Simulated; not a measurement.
## CdO monolayer: modes against uniaxial strain along the armchair direction, normal to a, with the width clamped

Aim: how do the optical modes of CdO monolayer shift and split under this strain?

Calculated with an electronic-structure code; DFT LDA, scalar-relativistic, plane waves, PAW; PAW set soft_1.

## 1. The structure

The cell holds 2 atoms: 1 Cd and 1 O. Cell: a = 3.660 Å, b = 3.660 Å, c = 23.800 Å, α = 90.0°, β = 90.0°, γ = 120.0°. Vacuum lies along c. The height across the vacuum is the one that the program set for its solve, not the one typed.

As a file:

```cif
data_structure
_symmetry_space_group_name_H-M 'P 1'
_symmetry_Int_Tables_number 1
_cell_length_a 3.6600
_cell_length_b 3.6600
_cell_length_c 23.8000
_cell_angle_alpha 90.000
_cell_angle_beta 90.000
_cell_angle_gamma 120.000
_cell_volume 276.10
loop_
_atom_site_label
_atom_site_type_symbol
_atom_site_fract_x
_atom_site_fract_y
_atom_site_fract_z
_atom_site_occupancy
Cd1 Cd 0.33333 0.66667 0.42017 1
O2 O 0.66667 0.33333 0.42017 1
```

## 2. Bringing the structure to rest

Harmonic phonons are second derivatives at a point where the forces vanish, and they are wanted at zero stress, so atoms and cell are relaxed first. The program lengthens the typed cell of 20.0 Å along the normal to 23.8 Å, as its cut-off of the electrostatics needs, and moves no atom.

Input file input.yaml:

```yaml
crystal:
  lattice:
    - [3.66, 0.0, 0.0]
    - [-1.83, 3.16965, 0.0]
    - [0.0, 0.0, 20.0]
  atoms:
    - { symbol: Cd, position: [0.333333, 0.666667, 0.5] }
    - { symbol: O, position: [0.666667, 0.333333, 0.5] }
  periodic: [true, true, false]
kpoints:
  mp_grid: { grid: [9, 9, 1] }
hamiltonian:
  xc: lda
  pseudopotentials: { kind: paw, paw: { folder: soft_1 }, xc_functional: pbe }
scf:
  occupations: { method: gaussian, width: 0.02 }
output:
  forces: true
  stress: true
  eigenvalues: true
  write_density: true
  write_potential: true
  elf: true
  volumetric_format: npy
relax:
  adjacent_minimum: "off"
  f_tol: 0.005
  max_steps: 80
  cell: { stress_2d_tol: 0.02 }
```

Run with:

```console
$ dft run input.yaml --threads 4 --pin off --max-ram 16384MiB --backend cpu --events-out ev --progress --plain --runs-dir out
```

Numbers of over 12 decimals in the logs are rounded to 6 here.

The program printed:

```text
Warning: crystal.periodic: the lattice vector that does not repeat stood 0.000° off the slab's normal, 20.000 Å along it as the deck builds it. The run solves the slab on a vector along the normal, 23.800 Å long, with every atom where it was (on the deck's vector they left 20.00 Å outside them, and the widest stretch free of ions among them is 0.00 Å). A fractional position that the run reports is one of the run's ce [...]
Warning: the atoms were moved onto the symmetric positions of the space group found under crystal.symmetry.tolerance 1.0e-5 (fractional; no operation is sought that the atoms, as they stand in a round, miss by more than twice it, and no atom is moved by as much as it), and the run uses the moved positions. Before a round's move an operation carried an atom to 3.66e-6 Å from where it should land, the largest such dist [...]
crystal.periodic: the lattice vector that does not repeat stood 0.000° off the slab's normal, 20.000 Å along it as the deck builds it. The run solves the slab on a vector along the normal, 23.800 Å long, with every atom where it was (on the deck's vector they left 20.00 Å outside them, and the widest stretch free of ions among them is 0.00 Å). A fractional position that the run reports is one of the run's cell, which [...]
Engine: dft, aarch64-unknown-linux-gnu
Pseudopotentials: kind: paw
Pseudopotential: Cd, paw, valence charge 20, recommended cutoff 420 eV (normal), soft_1/Cd.paw
Pseudopotential: O, paw, valence charge 6, recommended cutoff 420 eV (normal), soft_1/O.paw
Functional definition: SPW92
  exchange = slater_x
  correlation = pw_c
Crystal: 2 atoms, lattice volume = 276.102 Å³
Basis set: ecut = 420 eV, 5347 PW (Γ)
Bands: 17, of which v1, the nominal top of the filled ones, is band 13 counted from 1 (12 counted from 0)
Symmetry: 12 space group operations
Space group: P-6m2 (ITA 187), of the structure as read, at distance tolerance 6.5e-5 Å
k-points: 12 of 81 (time reversal used)
Non-local potential: Cd, projectors of the file, l = 0: 3, l = 1: 2, l = 2: 2, l = 3: 1
Non-local potential: O, projectors of the file, l = 0: 2, l = 1: 2, l = 2: 1
PAW form: soft (Blöchl's): semilocal exchange-correlation on the pseudo side does not see the compensation charge
PAW frozen core: Cd, regenerated for the run's functional, and the local potential with it (the file was generated under x = pbe(κ = 0.804, μ = 0.219515), c = pbe(β = 0.066725))
PAW frozen core: O, regenerated for the run's functional, and the local potential with it (the file was generated under x = pbe(κ = 0.804, μ = 0.219515), c = pbe(β = 0.066725))
PAW one-centre angular grid: Cd, 590 points (default); XC on 64 Gauss nodes
PAW one-centre angular grid: O, 110 points (default); XC on 64 Gauss nodes
Initial density: superposition of atomic densities (neutral atoms: chi_scale 0, normalization atom)
Initial wavefunctions: pseudopotential atomic-orbital guess
Functional: x = slater, c = lda
SCF iter   1: F=—  HF=-8674.068551 eV  |F-HF|=—  |Δ(HF+E_count)|=         —  Δρ=4.94e-2  dr2=8.59e0  ethr=3.10e-3  ⟨swp⟩=8.9  Hψ=1369  notcnv=0
preconditioner: auto → none  [insulator: Δε(μ)=2.604 eV  Ē_g=12.769 eV  σ=0.020 eV  W_gap=1.00  n_scr=12 (ndim 8)  ℏωp=9.5 eV  f_vac=0.816  D(μ)=0.00/eV (n_scr^D=0)  ε∞_Penn≈1.6]
SCF iter   2: F=—  HF=-8673.736849 eV  |F-HF|=—  |Δ(HF+E_count)|=   3.32e-1  Δρ=6.45e-2  dr2=9.68e0  ethr=3.10e-3  ⟨swp⟩=4.3  Hψ=592  notcnv=0  defer=1
preconditioner: auto → LDOS  [metal: Δε(μ)=0.001 eV  Ē_g=11.524 eV  σ=0.020 eV  W_gap=0.02  n_scr=12 (ndim 8)  ℏωp=9.5 eV  f_vac=0.831  D(μ)=1.39/eV (n_scr^D=6)  β→1.0]
SCF iter   3: F=—  HF=-8671.837689 eV  |F-HF|=—  |Δ(HF+E_count)|=    1.90e0  Δρ=5.71e-3  dr2=9.43e-2  ethr=3.10e-3  ⟨swp⟩=3.8  Hψ=557  notcnv=0
SCF iter   4: F=—  HF=-8671.831521 eV  |F-HF|=—  |Δ(HF+E_count)|=   6.17e-3  Δρ=5.01e-3  dr2=1.24e-1  ethr=3.63e-4  ⟨swp⟩=3.2  Hψ=513  notcnv=0
SCF iter   5: F=—  HF=-8671.808099 eV  |F-HF|=—  |Δ(HF+E_count)|=   2.34e-2  Δρ=2.60e-3  dr2=3.22e-2  ethr=3.63e-4  ⟨swp⟩=2.8  Hψ=276  notcnv=0
SCF iter   6: F=—  HF=-8671.802290 eV  |F-HF|=—  |Δ(HF+E_count)|=   5.81e-3  Δρ=5.21e-4  dr2=1.54e-3  ethr=1.24e-4  ⟨swp⟩=3.3  Hψ=331  notcnv=0
SCF iter   7: F=—  HF=-8671.802080 eV  |F-HF|=—  |Δ(HF+E_count)|=   2.10e-4  Δρ=1.19e-4  dr2=4.13e-5  ethr=5.93e-6  ⟨swp⟩=2.4  Hψ=446  notcnv=0
SCF iter   8: F=—  HF=-8671.802096 eV  |F-HF|=—  |Δ(HF+E_count)|=   1.60e-5  Δρ=5.83e-5  dr2=5.37e-6  ethr=1.59e-7  ⟨swp⟩=3.4  Hψ=448  notcnv=0
SCF iter   9: F=—  HF=-8671.802094 eV  |F-HF|=—  |Δ(HF+E_count)|=   1.27e-6  Δρ=2.78e-5  dr2=2.96e-6  ethr=2.07e-8  ⟨swp⟩=2.5  Hψ=340  notcnv=0
SCF iter  10: F=—  HF=-8671.802094 eV  |F-HF|=—  |Δ(HF+E_count)|=   5.17e-7  Δρ=5.35e-6  dr2=1.08e-7  ethr=3.85e-10  ⟨swp⟩=13.5  Hψ=1989  notcnv=0
SCF iter  11: F=-8671.802094 eV  HF=-8671.802094 eV  |F-HF|=1.66e-9  |Δ(HF+E_count)|=   2.00e-8  Δρ=8.14e-7  dr2=1.91e-9  ethr=3.85e-10  ⟨swp⟩=11.3  Hψ=1419  notcnv=0
SCF 1 converged in 11 iterations: F = -8671.802094 eV  dr2 = 1.91e-9
  greatest PAW one-centre occupation: 1.001 electrons in one spin orbital (limit 2), on the Cd atom at site 0 (counted from 0), in its partial waves of l = 0
relax step   1: F+E_penalty+E_count = -8671.80209378 eV  Δ(F+E_penalty+E_count) = +0.000e0 eV  max|allowed force component| = 1.434e-16 eV/Å  Δτ_max = 0.0000 Å  P = -2.828 N/m  Ω = 276.102 Å³  fix = [c, alpha, beta]  reactions: c -0.000 N/m  (11 SCF iters, dr2 threshold 1.00e-7 eV, accepted)
Crystal: 2 atoms, lattice volume = 267.348 Å³
Basis set: ecut = 420 eV, 5143 PW (Γ)
Initial density: handed on by an earlier stage of this run
Initial wavefunctions: those handed on with the density
iter 1 solved again at ethr=6.16e-5 eV; its pass at ethr=3.10e-3 eV (dr2=1.60e-2 eV) is discarded
SCF iter   1: F=—  HF=-8671.852176 eV  |F-HF|=—  |Δ(HF+E_count)|=         —  Δρ=2.44e-3  dr2=1.58e-2  ethr=6.16e-5  ⟨swp⟩=2.1  Hψ=1388  notcnv=0
preconditioner: auto → none  [insulator: Δε(μ)=0.796 eV  Ē_g=12.035 eV  σ=0.020 eV  W_gap=1.00  n_scr=14 (ndim 8)  ℏωp=9.6 eV  f_vac=0.831  D(μ)=0.00/eV (n_scr^D=0)  ε∞_Penn≈1.6]
SCF iter   2: F=—  HF=-8671.852804 eV  |F-HF|=—  |Δ(HF+E_count)|=   6.28e-4  Δρ=2.82e-3  dr2=1.87e-2  ethr=6.09e-5  ⟨swp⟩=2.9  Hψ=383  notcnv=0
SCF iter   3: F=—  HF=-8671.848890 eV  |F-HF|=—  |Δ(HF+E_count)|=   3.91e-3  Δρ=2.87e-4  dr2=1.04e-4  ethr=6.09e-5  ⟨swp⟩=2.8  Hψ=388  notcnv=0
SCF iter   4: F=—  HF=-8671.848876 eV  |F-HF|=—  |Δ(HF+E_count)|=   1.38e-5  Δρ=8.09e-5  dr2=1.28e-5  ethr=4.01e-7  ⟨swp⟩=3.2  Hψ=429  notcnv=0
[...]
Basis set: ecut = 420 eV, 5089 PW (Γ)
iter 1 solved again at ethr=1.75e-5 eV; its pass at ethr=3.10e-3 eV (dr2=4.54e-3 eV) is discarded
SCF iter   1: F=—  HF=-8671.856291 eV  |F-HF|=—  |Δ(HF+E_count)|=         —  Δρ=1.35e-3  dr2=4.78e-3  ethr=1.75e-5  ⟨swp⟩=2.0  Hψ=1376  notcnv=0
preconditioner: auto → none  [insulator: Δε(μ)=0.738 eV  Ē_g=12.076 eV  σ=0.020 eV  W_gap=1.00  n_scr=14 (ndim 8)  ℏωp=9.7 eV  f_vac=0.832  D(μ)=0.00/eV (n_scr^D=0)  ε∞_Penn≈1.6]
SCF iter   2: F=—  HF=-8671.856419 eV  |F-HF|=—  |Δ(HF+E_count)|=   1.28e-4  Δρ=1.52e-3  dr2=5.33e-3  ethr=1.75e-5  ⟨swp⟩=2.5  Hψ=371  notcnv=0
SCF iter   3: F=—  HF=-8671.855281 eV  |F-HF|=—  |Δ(HF+E_count)|=   1.14e-3  Δρ=1.34e-4  dr2=2.24e-5  ethr=1.75e-5  ⟨swp⟩=2.4  Hψ=335  notcnv=0
SCF iter   4: F=—  HF=-8671.855271 eV  |F-HF|=—  |Δ(HF+E_count)|=   9.85e-6  Δρ=5.48e-5  dr2=5.31e-6  ethr=8.63e-8  ⟨swp⟩=3.6  Hψ=437  notcnv=0
SCF iter   5: F=—  HF=-8671.855270 eV  |F-HF|=—  |Δ(HF+E_count)|=   1.30e-6  Δρ=1.27e-5  dr2=2.30e-7  ethr=2.04e-8  ⟨swp⟩=2.6  Hψ=325  notcnv=0
SCF iter   6: F=-8671.855270 eV  HF=-8671.855270 eV  |F-HF|=6.11e-9  |Δ(HF+E_count)|=   5.49e-8  Δρ=2.03e-6  dr2=8.08e-9  ethr=7.69e-10  ⟨swp⟩=14.3  Hψ=1744  notcnv=0
SCF 3 converged in 6 iterations: F = -8671.855270 eV  dr2 = 8.08e-9
relax step   3: F+E_penalty+E_count = -8671.85527007 eV  Δ(F+E_penalty+E_count) = -6.398e-3 eV  max|allowed force component| = 1.743e-16 eV/Å  Δτ_max = 0.0000 Å  P = +0.140 N/m  Ω = 262.771 Å³  energy of the carried Pulay correction = +3.255e-3 eV  fix = [c, alpha, beta]  reactions: c +0.000 N/m  (6 SCF iters, dr2 threshold 2.00e-7 eV, accepted)
[...]
relax step   4: F+E_penalty+E_count = -8671.85523814 eV  Δ(F+E_penalty+E_count) = +3.193e-5 eV  max|allowed force component| = 1.708e-16 eV/Å  Δτ_max = 0.0000 Å  P = +0.004 N/m  Ω = 263.290 Å³  energy of the carried Pulay correction = +3.125e-3 eV  fix = [c, alpha, beta]  reactions: c +0.000 N/m  (5 SCF iters, dr2 threshold 4.87e-8 eV, accepted)
[...]
relax step   5: F+E_penalty+E_count = -8671.85292166 eV  Δ(F+E_penalty+E_count) = +2.316e-3 eV  max|allowed force component| = 1.709e-16 eV/Å  Δτ_max = 0.0000 Å  P = -0.040 N/m  Ω = 263.290 Å³  fix = [c, alpha, beta]  reactions: c -0.000 N/m  stress off target by 3.99e-2 N/m on what of the cell is left free  SCF on the basis re-selected at this cell (its energy is not comparable with the rows above)  (7 SCF iters)
[...]
relax step   6: F+E_penalty+E_count = -8671.85296529 eV  Δ(F+E_penalty+E_count) = -4.362e-5 eV  max|allowed force component| = 1.706e-16 eV/Å  Δτ_max = 0.0000 Å  P = -0.001 N/m  Ω = 263.142 Å³  energy of the carried Pulay correction = +3.559e-5 eV  fix = [c, alpha, beta]  reactions: c -0.000 N/m  (5 SCF iters, dr2 threshold 3.98e-9 eV, accepted)
iter 1 solved again at ethr=1.26e-6 eV; its pass at ethr=3.10e-3 eV (dr2=3.27e-4 eV) is discarded
SCF iter   1: F=—  HF=-8671.852921 eV  |F-HF|=—  |Δ(HF+E_count)|=         —  Δρ=1.01e-6  dr2=8.21e-10  ethr=1.26e-6  ⟨swp⟩=4.7  Hψ=2131  notcnv=0
eigensolver tolerance schedule: the retry pair's looser diagonalisation over-reported the residual by 397921.33 of it (diagonalisation noise at an unbounded share of the residual, at the tolerance the schedule requests for it); recorded, not acted on — ethr = c·dr2/N_el stays at c = 1.0e-1
preconditioner: auto → none  [insulator: Δε(μ)=0.693 eV  Ē_g=12.040 eV  σ=0.020 eV  W_gap=1.00  n_scr=14 (ndim 8)  ℏωp=9.7 eV  f_vac=0.833  D(μ)=0.00/eV (n_scr^D=0)  ε∞_Penn≈1.7]
SCF iter   2: F=—  HF=-8671.852952 eV  |F-HF|=—  |Δ(HF+E_count)|=   3.03e-5  Δρ=5.14e-7  dr2=2.65e-10  ethr=3.16e-12  ⟨swp⟩=6.0  Hψ=785  notcnv=0
SCF iter   3: F=—  HF=-8671.852952 eV  |F-HF|=—  |Δ(HF+E_count)|=  4.73e-11  Δρ=2.90e-7  dr2=5.54e-11  ethr=1.02e-12  ⟨swp⟩=2.2  Hψ=336  notcnv=0
SCF iter   4: F=—  HF=-8671.852952 eV  |F-HF|=—  |Δ(HF+E_count)|=  1.09e-11  Δρ=1.52e-7  dr2=4.26e-11  ethr=1.00e-12  ⟨swp⟩=2.2  Hψ=253  notcnv=0
SCF iter   5: F=—  HF=-8671.852952 eV  |F-HF|=—  |Δ(HF+E_count)|=  7.28e-12  Δρ=6.93e-8  dr2=5.79e-12  ethr=1.00e-12  ⟨swp⟩=1.8  Hψ=232  notcnv=0
SCF iter   6: F=-8671.852952 eV  HF=-8671.852952 eV  |F-HF|=7.28e-12  |Δ(HF+E_count)|=  1.09e-11  Δρ=1.11e-8  dr2=1.32e-13  ethr=1.00e-12  ⟨swp⟩=9.4  Hψ=1197  notcnv=0
SCF 7 converged in 6 iterations: F = -8671.852952 eV  dr2 = 1.32e-13
relax step   7: F+E_penalty+E_count = -8671.85295156 eV  Δ(F+E_penalty+E_count) = +1.373e-5 eV  max|allowed force component| = 1.706e-16 eV/Å  Δτ_max = 0.0000 Å  P = -0.002 N/m  Ω = 263.142 Å³  fix = [c, alpha, beta]  reactions: c -0.000 N/m  stress off target by 1.80e-3 N/m on what of the cell is left free  SCF on the basis re-selected at this cell (its energy is not comparable with the rows above)  (6 SCF iters)
basis re-selected at this cell: Δ(F+E_penalty+E_count) = +1.373e-5 eV, ΔP = -0.000 N/m vs the last step (what re-selecting the basis moved, of the pressure what is left beyond the Pulay correction that the steps carried, after the strain that the cell walked since its last selection, with what the two solves' SCF thresholds leave and, on support functions, any second-order correction that the steps lacked; it is no m [...]
WARN: The output density's exchange-correlation potential varies sharply where the density is thin. Do not read a vacuum level from v_tot or v_xc, or from such a field of the output density. On a cell that repeats whose density bears no net charge and no dipole along the vacuum's axis use v_es (v_loc + v_h of the components); under efield.dipole_correction with no amplitude use v_es + v_field, which holds any externa [...]
SCF converged after 6 iterations
Free energy (F): -8671.852952 eV
Harris-Foulkes:  -8671.852952 eV  (|F-HF|=7.28e-12)
Internal energy: -8671.852952 eV  (E = F + TS)
E sigma→0 (E₀):  -8671.852952 eV
Fermi energy:    -4.878329 eV
--- Per-component energies (eV) ---
  E_band       = -818.810982
  E_kinetic    = 607.075975
  E_local      = -33544.342393  (includes V_loc(G=0)·N_el)
  E_nonlocal   = 183.127370
  E_hartree    = 16411.440209
  E_xc         = -224.530095
  E_vxc        = -284.630018  (∫ρ·V_xc dr)
  E_paw        = -4115.006563  (= ΣΔE_a)
  E_vpaw       = -602.923471  (= ΣTr[D̂ρ^β])
  E_aug_tail   = 0.001159  (compensation charges beyond the density's cutoff)
  E_ewald      = 12009.517895
  E_core_change = 0.863491  (= ΣΔE_core)
  E_smearing   = -0.000000  (= −TS)
  E_closure    = 0.000000  (closes the sum)
  Σ components = -8671.852952   (vs F -8671.852952, Δ=0.00e0)
--- Forces (eV/Å), atoms counted from 1 ---
  atom   1  Cd     0.00000000    -0.00000000     0.00000000
  atom   2  O      0.00000000     0.00000000    -0.00000000
  max |Σ_I F_I| component: 3.26e-16 eV/Å
--- 2D stress c σ (N/m, compression-positive) ---
       -0.001802      -0.000000       0.000000
        0.000000      -0.001802      -0.000000
        0.000000      -0.000000      -0.000000
  P = ½ c Tr σ = -0.0018 N/m
--- Band table (eV; the first three rows and the last of 12) ---
  k-point 0: bands = [... 9 lower, -11.6501, -7.4456, -5.2250, -5.2250, -4.5321, -1.1387 (-1.1389°), -0.0479, 0.3839]
  k-point 1: bands = [... 9 lower, -11.6241, -7.2903, -5.9472, -5.4357, -3.8444, -1.0356 (-1.0357°), 0.1557, 0.5630]
  k-point 2: bands = [... 9 lower, -11.5628, -7.0369, -6.9023, -5.9702, -2.8152, -0.7376 (-0.7376°), 0.7587, 1.1043]
  k-point 11: bands = [... 9 lower, -10.9442, -8.8396, -8.5825, -5.9819, 0.7974, 0.8377, 2.2874, 3.2332]
  ° read free of the cell's end (the report's vacuum.weakly_bound_levels)
--- Relaxed structure (5 steps of the walk, 5 accepted, 2 SCFs on fresh bases) ---
  F+E_penalty+E_count = -8671.85295156 eV   max|allowed force component| = 1.706e-16 eV/Å   (the final SCF, on the basis selected at the relaxed cell)
  cell:  # Å, volume = 263.1421 Å³
    - [3.573069, 0.0, 0]
    - [-1.786534, 3.094368, 0]
    - [0, 0, 23.8]
  atoms:
    - { symbol: Cd, position: [0.333333, 0.666667, 0.420168] }
    - { symbol: O, position: [0.666667, 0.333333, 0.420168] }
```

Elapsed: 12 s, on 4 threads of Arm Neoverse V1, shared host; peak memory 0.49 GiB.

Relaxation path:

```
step  energy less that of the first step (eV)  largest force component (eV/Å)  volume (Å³)
   1                                   0.0000                          0.0000       276.10
   2                                  -0.0468                          0.0000       267.35
   3                                  -0.0532                          0.0000       262.77
   4                                  -0.0531                          0.0000       263.29
  5*                                  -0.0508                          0.0000       263.29
   6                                  -0.0509                          0.0000       263.14
  7*                                  -0.0509                          0.0000       263.14
```

Relaxation steps marked * repeat the geometry before them on a plane-wave basis chosen anew for their cell, so energy and pressure can jump there.

The run keeps the 12 symmetry operations that it works with, so distortions that break them were not tested.

```
cell as run  before  after  change
      a (Å)   3.660  3.573  -2.4 %
      b (Å)   3.660  3.573  -2.4 %
```

Final coordinates:

```
Cd O
1.0
     3.57307    0.00000    0.00000
    -1.78653    3.09437    0.00000
     0.00000    0.00000   23.80000
Cd O
1 1
Direct
  0.33333 0.66667 0.42017
  0.66667 0.33333 0.42017
```

Numbers from this step:

* gap on the k-mesh: 0.6929 eV
* area per atom: 5.528 Å²

ELF in the ab plane at fractional z = 0.420, with atoms of Cd and O within 0.2 Å of it. It is the smooth field of the valence electrons, not physical close to the nuclei.

Values, 14 rows by 14 columns, each cell a mean:
```
0.03 0.06 0.11 0.16 0.20 0.22 0.24 0.24 0.22 0.19 0.15 0.10 0.05 0.03
0.07 0.11 0.18 0.26 0.33 0.39 0.42 0.36 0.31 0.25 0.17 0.10 0.06 0.05
0.11 0.16 0.26 0.36 0.51 0.66 0.66 0.46 0.34 0.25 0.15 0.11 0.10 0.10
0.14 0.21 0.33 0.53 0.82 0.92 0.80 0.47 0.32 0.20 0.16 0.21 0.24 0.20
0.16 0.25 0.41 0.73 0.94 0.92 0.70 0.37 0.23 0.19 0.35 0.49 0.48 0.31
0.17 0.27 0.46 0.73 0.84 0.71 0.47 0.25 0.22 0.43 0.65 0.71 0.66 0.40
0.17 0.27 0.41 0.54 0.55 0.42 0.27 0.21 0.48 0.73 0.77 0.78 0.75 0.47
0.16 0.24 0.33 0.36 0.32 0.23 0.20 0.54 0.76 0.69 0.61 0.73 0.77 0.47
0.15 0.21 0.27 0.26 0.20 0.20 0.44 0.76 0.67 0.42 0.45 0.72 0.75 0.43
0.14 0.16 0.19 0.17 0.17 0.36 0.67 0.75 0.56 0.39 0.57 0.76 0.67 0.34
0.11 0.12 0.12 0.13 0.25 0.52 0.74 0.76 0.68 0.67 0.75 0.71 0.50 0.23
0.07 0.06 0.07 0.13 0.30 0.53 0.70 0.77 0.78 0.76 0.68 0.50 0.28 0.12
0.03 0.04 0.06 0.12 0.24 0.37 0.48 0.55 0.55 0.49 0.38 0.24 0.13 0.06
0.02 0.03 0.07 0.11 0.15 0.18 0.20 0.21 0.20 0.19 0.16 0.12 0.07 0.03
```
Columns run along a (3.6 Å), rows up along b (3.6 Å). Atoms in or near the plane, at fractional coordinates: Cd at (0.33, 0.67), O at (0.67, 0.33).

Valence density in the ab plane at fractional z = 0.420, with atoms of Cd and O within 0.2 Å of it. It is the smooth field of the valence electrons, not physical close to the nuclei.

Ten even steps from '0' (0 e/Å³) to '9' (23 e/Å³), each cell a mean:
```
00000000000000
00001121000000
00013552100000
00137972000000
00269951000000
00267630000000
00233200000000
00110000012100
00000000132100
00000001232100
00000001111000
00000000000000
00000000000000
00000000000000
```
Columns run along a (3.6 Å), rows up along b (3.6 Å). Atoms in or near the plane, at fractional coordinates: Cd at (0.33, 0.67), O at (0.67, 0.33).

Electrostatic potential energy in the ab plane at fractional z = 0.420, with atoms of Cd and O within 0.2 Å of it. With pseudopotentials it is smooth inside the atoms' cores, unlike the true potential.

Ten even steps from '0' (-44 eV) to '9' (-1 eV), each cell a mean:
```
99986544578999
99864333468999
98642223468999
96421013479999
85310013589999
74311134788889
64322346753358
75434577300148
86556884000158
98889982000279
99999971002799
99999984347999
99999987789999
99999877789999
```
Columns run along a (3.6 Å; values clipped at the 3rd and 97th percentile), rows up along b (3.6 Å). Atoms in or near the plane, at fractional coordinates: Cd at (0.33, 0.67), O at (0.67, 0.33).

(Continued in part 2 of 3.)

[Logs are printed without paths, hosts, clocks, repeated set-up lines and the standing remarks that a program may print on its own settings, such as how far it seeks lower states.]

[Hosts, paths, dates, database ids (printed as entryN), source tags and the programs' standing remarks are cut or masked in the printed files.]
